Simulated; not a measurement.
### Core levels around Te_Si in Si (Fd-3m)

The cell holds 64 atoms: 63 Si and 1 Te. Its edges and angles: a = 10.940 Å, b = 10.940 Å, c = 10.940 Å, α = 90.0°, β = 90.0°, γ = 90.0°. It derives from Si (space group Fd-3m). Nearest the centre at fractional (0.500, 0.500, 0.500): Te57 at 0.01 Å, Si61 at 2.71 Å, Si38 at 2.72 Å, Si16 at 2.72 Å, Si23 at 2.72 Å, Si58 at 3.91 Å, Si59 at 3.91 Å, Si60 at 3.91 Å.

| Item | Value |
| --- | --- |
| method | plane-wave PAW DFT, PBE; core-level binding energies by total-energy differences with a full core hole, atom by atom |
| program | unnamed code |
| settings | cutoff 420 eV, 1×1×1 k-mesh, smearing width 0.01 eV, host energy dense -635.809 eV/atom, host miss at planned k 0.103727 eV/atom, planned k 1x1x1 Gamma-centred, labelled Si_a: 0, Te_b: 56, Si_c: 60, Si_d: 57, Si_e: 30, Si_f: 48, PAW set soft 2, cell from the host's, relaxed in a run of its own |
| cost | 1 run, 1.7 min in all on 4 threads of Arm Neoverse V2, shared host (the runs of this entry) |
| notes | One k-point samples the zone, so gaps and level spacings can miss the band edges. Limits: sampling at the zone centre alone can move energies of charged and open-shell states by tenths of an eV or more in cells of this size; PBE makes the gap too small and tends to spread out bound carriers; spin–orbit coupling, which can matter with heavy atoms, is left out. |
| shift of Si 2p on Si58, 3.9 Å from the centre | +0.09 eV |
| shift of Si 2p on Si31, 4.5 Å from the centre | +0.09 eV |
| shift of Si 2p on Si61, 2.7 Å from the centre | +0.08 eV |
| shift of Si 2p on Si49, 5.5 Å from the centre | +0.04 eV |

The largest shift is +0.09 eV, on Si58: under the 0.1 to 0.2 eV that photoemission resolves. Total-energy differences hold the final-state screening. The far atom is only some ångströms off, so it stands for the bulk roughly; holes see their images.

[Hosts, paths, dates, database ids (printed as entryN), source tags and the programs' standing remarks are cut or masked in the printed files.]
